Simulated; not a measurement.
# The I–V curve of a Li/BeS/Li junction

What current flows through Li/BeS/Li, and is the curve linear and symmetric? Both electrodes are Li bcc(001); the barrier is BeS zinc blende(001) (Be and Be faces). In the first transport cell, after relaxation, the nearest pair of electrode and barrier is Li–Be at 2.36 Å, at a slant, at the lower face and Li–Be at 2.64 Å, at a slant, at the upper one. All share a net of side 3.44 Å, which strains the lower electrode by +0.0 % and the barrier by -0.3 %, against typed lattice constants near PBE's. The first steps treat the bulk electrodes alone.

Method: PBE DFT, plane waves, PAW files, in the first sound run; inputs show where later runs differ.

### Step 1. Set-up

The structure is cubic, space group Im-3m (No. 229). The conventional cell has a = 3.440 Å, b = 3.440 Å, c = 3.440 Å, α = 90.00°, β = 90.00°, γ = 90.00°. Nearest to Li lie 8 Li at 2.98 Å.

### Step 2. Layer spacing of the electrode

The electrode is held to the junction's net and relaxed along the normal; its spacing is used for the ideal lead layers.

The input, input.yaml:

```yaml
crystal:
  lattice:
    - [3.44, 0.0, 0.0]
    - [0.0, 3.44, 0.0]
    - [0.0, 0.0, 3.44]
  atoms:
    - { symbol: Li, position: [0.0, 0.0, 0.0] }
    - { symbol: Li, position: [0.5, 0.5, 0.5] }
kpoints:
  mp_grid: { grid: [10, 10, 9] }
scf:
  occupations: { method: fermi_dirac, width: 0.1 }
  max_iter: 150
hamiltonian:
  xc: pbe
relax:
  f_tol: 0.01
  max_steps: 40
  cell: { fix: [a, b, angles] }
```

Command:

```sh
$ dft run input.yaml --threads 4 --pin off --max-ram 16384MiB --backend cpu --events-out ev --progress --plain --runs-dir out
```

Numbers of over 12 decimals in the logs are rounded to 6 here.

The program printed:

```text
Warning: crystal.symmetry: narrowed to the stabiliser of the fixed cell quantities (relax.cell.fix) — unitary ops 96 → 32. The narrowing is safe, since a smaller group never makes results wrong: the run goes on under it, on as many k-points as the starting group would need, or more. Excluded: 64 operations that would move a fixed cell quantity at a test strain (relax.cell.fix fixes a, b, alpha, beta, gamma). The cell can leave their symmetry as it relaxes.
Engine: dft, aarch64-unknown-linux-gnu
Pseudopotentials: kind: paw
Pseudopotential: Li, paw, valence charge 3, recommended cutoff 420 eV (normal), Li.paw
Functional definition: PBE
  parameter kappa = 0.804
  parameter beta = 0.066725
  exchange = pbe_x(kappa = kappa, mu = beta*pi^2/3)
  correlation = pbe_c(beta = beta)
Crystal: 2 atoms, lattice volume = 40.708 Å³
Basis set: ecut = 420 eV, 799 PW (Γ), exchange–correlation on 48×48×48 points (8 copies of the dense FFT grid, shifted against one another)
Bands: 7, of which v1, the nominal top of the filled ones, is band 3 counted from 1 (2 counted from 0)
Symmetry: 32 space group operations
k-points: 105 of 900
Non-local potential: Li, projectors of the file, l = 0: 3, l = 1: 2, l = 2: 1
PAW form: soft (Blöchl's): semilocal exchange-correlation on the pseudo side does not see the compensation charge
PAW one-centre angular grid: Li, 110 points (default); XC on 64 Gauss nodes
Initial density: superposition of atomic densities (neutral atoms: chi_scale 0, normalization atom), corrected by the library's trained network
Initial wavefunctions: pseudopotential atomic-orbital guess
Functional: x = pbe(κ = 0.804, μ = 0.219515), c = pbe(β = 0.066725)
SCF iter   1: F=—  HF=-409.387152 eV  |F-HF|=—  |Δ(HF+E_count)|=         —  Δρ=1.60e-4  dr2=8.88e-6  ethr=1.77e-3  ⟨swp⟩=4.0  Hψ=5074  notcnv=0
preconditioner: auto → none  [metal: Δε(μ)=0.020 eV  Ē_g=6.275 eV  σ=0.100 eV  W_gap=0.05  n_scr=6 (ndim 8)  ℏωp=8.2 eV  f_vac=0.000  D(μ)=1.02/eV (n_scr^D=6)  sad-step TF]
SCF iter   2: F=—  HF=-409.387089 eV  |F-HF|=—  |Δ(HF+E_count)|=   6.32e-5  Δρ=1.03e-4  dr2=4.00e-6  ethr=1.48e-7  ⟨swp⟩=2.0  Hψ=1903  notcnv=0
iter 3 did not close the SCF: its close was put off for the readings that it lacked (scf_convergence_deferred on its scf_iter line)
SCF iter   3: F=-409.387090 eV  HF=-409.387090 eV  |F-HF|=1.58e-8  |Δ(HF+E_count)|=   1.11e-6  Δρ=8.96e-6  dr2=3.47e-8  ethr=6.66e-8  ⟨swp⟩=2.1  Hψ=1011  notcnv=0
iter 4 did not close the SCF: its close was put off for the readings that it lacked (scf_convergence_deferred on its scf_iter line)
SCF iter   4: F=-409.387090 eV  HF=-409.387090 eV  |F-HF|=1.94e-10  |Δ(HF+E_count)|=   1.81e-8  Δρ=1.30e-6  dr2=6.66e-10  ethr=5.78e-10  ⟨swp⟩=1.9  Hψ=877  notcnv=0
iter 5 did not close the SCF: its close was put off for the readings that it lacked (scf_convergence_deferred on its scf_iter line)
SCF iter   5: F=-409.387090 eV  HF=-409.387090 eV  |F-HF|=7.96e-13  |Δ(HF+E_count)|=  6.09e-11  Δρ=4.88e-8  dr2=7.03e-13  ethr=1.11e-11  ⟨swp⟩=2.0  Hψ=1073  notcnv=0
SCF iter   6: F=-409.387090 eV  HF=-409.387090 eV  |F-HF|=1.14e-13  |Δ(HF+E_count)|=  6.82e-13  Δρ=3.71e-9  dr2=1.97e-15  ethr=1.00e-12  ⟨swp⟩=1.0  Hψ=1785  notcnv=0
SCF 1 converged in 6 iterations: F = -409.387090 eV  dr2 = 1.97e-15
  greatest PAW one-centre occupation: 1.000 electrons in one spin orbital (limit 2), on the Li atom at site 1 (counted from 0), in its partial waves of l = 0
relax step   1: F+E_penalty+E_count = -409.38709022 eV  Δ(F+E_penalty+E_count) = +0.000e0 eV  max|allowed force component| = 2.542e-31 eV/Å  Δτ_max = 0.0000 Å  P = -0.047 GPa  Ω = 40.708 Å³  fix = [a, b, alpha, beta, gamma]  reactions: a -0.172, b -0.172 GPa  (6 SCF iters, dr2 threshold 1.00e-7 eV, accepted)
Crystal: 2 atoms, lattice volume = 40.837 Å³
Initial density: handed on by an earlier stage of this run
Initial wavefunctions: those handed on with the density
iter 1 solved again at ethr=6.06e-9 eV; its pass at ethr=3.10e-3 eV (dr2=3.63e-7 eV) is discarded
SCF iter   1: F=—  HF=-409.387267 eV  |F-HF|=—  |Δ(HF+E_count)|=         —  Δρ=2.33e-5  dr2=2.74e-7  ethr=6.06e-9  ⟨swp⟩=2.0  Hψ=6651  notcnv=0
preconditioner: auto → none  [metal: Δε(μ)=0.031 eV  Ē_g=6.264 eV  σ=0.100 eV  W_gap=0.08  n_scr=6 (ndim 8)  ℏωp=8.2 eV  f_vac=0.000  D(μ)=1.01/eV (n_scr^D=6)]
SCF iter   2: F=-409.387235 eV  HF=-409.387235 eV  |F-HF|=6.63e-8  |Δ(HF+E_count)|=   3.15e-5  Δρ=1.23e-5  dr2=7.39e-8  ethr=1.74e-9  ⟨swp⟩=1.9  Hψ=2358  notcnv=0
SCF 2 converged in 2 iterations: F = -409.387235 eV  dr2 = 7.39e-8
relax step   2: F+E_penalty+E_count = -409.38723521 eV  Δ(F+E_penalty+E_count) = -1.450e-4 eV  max|allowed force component| = 6.718e-31 eV/Å  Δτ_max = 0.0000 Å  P = -0.091 GPa  Ω = 40.837 Å³  energy of the carried Pulay correction = -8.932e-7 eV  fix = [a, b, alpha, beta, gamma]  reactions: a -0.215, b -0.215 GPa  (2 SCF iters, dr2 threshold 1.04e-7 eV, accepted)
Crystal: 2 atoms, lattice volume = 41.270 Å³
iter 1 solved again at ethr=8.15e-8 eV; its pass at ethr=3.10e-3 eV (dr2=4.89e-6 eV) is discarded
SCF iter   1: F=—  HF=-409.387480 eV  |F-HF|=—  |Δ(HF+E_count)|=         —  Δρ=8.68e-5  dr2=3.81e-6  ethr=8.15e-8  ⟨swp⟩=2.2  Hψ=6802  notcnv=0
preconditioner: auto → none  [metal: Δε(μ)=0.068 eV  Ē_g=6.224 eV  σ=0.100 eV  W_gap=0.17  n_scr=6 (ndim 8)  ℏωp=8.2 eV  f_vac=0.000  D(μ)=1.00/eV (n_scr^D=6)]
SCF iter   2: F=—  HF=-409.387445 eV  |F-HF|=—  |Δ(HF+E_count)|=   3.56e-5  Δρ=4.54e-5  dr2=1.02e-6  ethr=6.36e-8  ⟨swp⟩=2.0  Hψ=1056  notcnv=0
SCF iter   3: F=-409.387444 eV  HF=-409.387444 eV  |F-HF|=8.99e-10  |Δ(HF+E_count)|=   9.13e-7  Δρ=1.11e-6  dr2=2.87e-10  ethr=1.03e-9  ⟨swp⟩=2.0  Hψ=2435  notcnv=0
SCF 3 converged in 3 iterations: F = -409.387444 eV  dr2 = 2.87e-10
relax step   3: F+E_penalty+E_count = -409.38744381 eV  Δ(F+E_penalty+E_count) = -2.086e-4 eV  max|allowed force component| = 9.691e-31 eV/Å  Δτ_max = 0.0000 Å  P = -0.235 GPa  Ω = 41.270 Å³  energy of the carried Pulay correction = -3.861e-6 eV  fix = [a, b, alpha, beta, gamma]  reactions: a -0.352, b -0.352 GPa  (3 SCF iters, dr2 threshold 6.18e-8 eV, accepted)
Initial wavefunctions: pseudopotential atomic-orbital guess (no wavefunctions were taken with the density)
iter 1 solved again at ethr=5.10e-10 eV; its pass at ethr=3.10e-3 eV (dr2=3.06e-8 eV) is discarded
SCF iter   1: F=—  HF=-409.387474 eV  |F-HF|=—  |Δ(HF+E_count)|=         —  Δρ=5.11e-5  dr2=2.26e-8  ethr=5.10e-10  ⟨swp⟩=3.2  Hψ=7508  notcnv=0
SCF iter   2: F=—  HF=-409.387446 eV  |F-HF|=—  |Δ(HF+E_count)|=   2.80e-5  Δρ=2.55e-5  dr2=5.71e-9  ethr=3.77e-10  ⟨swp⟩=2.0  Hψ=1102  notcnv=0
SCF iter   3: F=—  HF=-409.387447 eV  |F-HF|=—  |Δ(HF+E_count)|=   1.31e-6  Δρ=8.74e-7  dr2=4.76e-11  ethr=9.52e-11  ⟨swp⟩=2.0  Hψ=1082  notcnv=0
SCF iter   4: F=-409.387447 eV  HF=-409.387447 eV  |F-HF|=5.71e-11  |Δ(HF+E_count)|=  8.69e-10  Δρ=2.95e-7  dr2=7.75e-12  ethr=1.00e-12  ⟨swp⟩=4.5  Hψ=2155  notcnv=0
SCF 4 converged in 4 iterations: F = -409.387447 eV  dr2 = 7.75e-12
relax step   4: F+E_penalty+E_count = -409.38744724 eV  Δ(F+E_penalty+E_count) = -3.434e-6 eV  max|allowed force component| = 2.234e-32 eV/Å  Δτ_max = 0.0000 Å  P = -0.235 GPa  Ω = 41.270 Å³  fix = [a, b, alpha, beta, gamma]  reactions: a -0.352, b -0.352 GPa  stress off target by 3.24e-4 GPa on what of the cell is left free  SCF on the basis re-selected at this cell (its energy is not comparable with the rows above)  (4 SCF iters)
basis re-selected at this cell: Δ(F+E_penalty+E_count) = -3.434e-6 eV, ΔP = -0.000 GPa vs the last step (what re-selecting the basis moved, of the pressure what is left beyond the Pulay correction that the steps carried, after the strain that the cell walked since its last selection, with what the two solves' SCF thresholds leave and, on support functions, any second-order correction that the steps lacked; it is no m [...]
SCF converged after 4 iterations
Free energy (F): -409.387447 eV
Harris-Foulkes:  -409.387447 eV  (|F-HF|=5.71e-11)
Internal energy: -409.354587 eV  (E = F + TS)
E sigma→0 (E₀):  -409.371017 eV
Entropy (-TS):   -0.032860 eV (-16.430 meV/atom)
Fermi energy:    0.976836 eV
--- Per-component energies (eV) ---
  E_band       = -183.061765
  E_kinetic    = 42.299854
  E_local      = -265.412706  (includes V_loc(G=0)·N_el)
  E_nonlocal   = -66.505299
  E_hartree    = 78.836748
  E_xc         = -20.078675
  E_vxc        = -25.844460  (∫ρ·V_xc dr)
  E_paw        = -42.018164  (= ΣΔE_a)
  E_vpaw       = -25.272644  (= ΣTr[D̂ρ^β])
  E_aug_tail   = 0.000014  (compensation charges beyond the density's cutoff)
  E_ewald      = -136.476358
  E_smearing   = -0.032860  (= −TS)
  E_closure    = -0.000000  (closes the sum)
  Σ components = -409.387447   (vs F -409.387447, Δ=0.00e0)
--- Forces (eV/Å), atoms counted from 1 ---
  atom   1  Li     0.00000000     0.00000000     0.00000000
  atom   2  Li     0.00000000     0.00000000    -0.00000000
  max |Σ_I F_I| component: 2.41e-30 eV/Å
--- Stress (GPa, compression-positive) ---
       -0.352169       0.000000       0.000000
       -0.000000      -0.352169       0.000000
        0.000000       0.000000      -0.000324
  P = ⅓ Tr σ = -0.2349 GPa (-2.349 kbar)
--- Relaxed structure (3 steps of the walk, 3 accepted, 1 SCFs on fresh bases) ---
  F+E_penalty+E_count = -409.38744724 eV   max|allowed force component| = 2.234e-32 eV/Å   (the final SCF, on the basis selected at the relaxed cell)
  cell:  # Å, volume = 41.2702 Å³
    - [3.44, 0, 0.0]
    - [0, 3.44, 0.0]
    - [0.0, 0.0, 3.487541]
  atoms:
    - { symbol: Li, position: [0.0, 0.0, 0.0] }
    - { symbol: Li, position: [0.5, 0.5, 0.5] }
```

It took 1.2 s on 4 threads of Arm Neoverse V2, shared host; peak memory 0.32 GiB.

Relaxation path:

| step | energy less that of the first step (eV) | largest force component (eV/Å) | pressure (GPa) | volume (Å³) |
| --- | --- | --- | --- | --- |
| 1 | 0.0000 | 0.0000 | -0.05 | 40.71 |
| 2 | -0.0001 | 0.0000 | -0.09 | 40.84 |
| 3 | -0.0004 | 0.0000 | -0.23 | 41.27 |
| 4* | -0.0004 | 0.0000 | -0.23 | 41.27 |

Relaxation steps marked * repeat the geometry before them on a plane-wave basis chosen anew for their cell, so energy and pressure can jump there.

| cell as run | before | after | change |
| --- | --- | --- | --- |
| a (Å) | 3.440 | 3.440 | +0.0 % |
| b (Å) | 3.440 | 3.440 | +0.0 % |
| c (Å) | 3.440 | 3.488 | +1.4 % |
| volume (Å³/atom) | 20.35 | 20.64 | +1.4 % |

The relaxed structure:

```
Li
1.0
     3.44000    0.00000    0.00000
     0.00000    3.44000    0.00000
     0.00000    0.00000    3.48754
Li
2
Direct
  0.00000 0.00000 0.00000
  0.50000 0.50000 0.50000
```

Numbers from this step:

- free energy: -409.3874 eV
- Fermi energy: 0.9768 eV
- pressure: -0.2349 GPa

The cell grew by 1.4 % in volume.

(Continued in part 2 of 5.)

[Logs are printed without paths, hosts, clocks, repeated set-up lines and the standing remarks that a program may print on its own settings, such as how far it seeks lower states.]

[Hosts, paths, dates, database ids (printed as entryN), source tags and the programs' standing remarks are cut or masked in the printed files.]
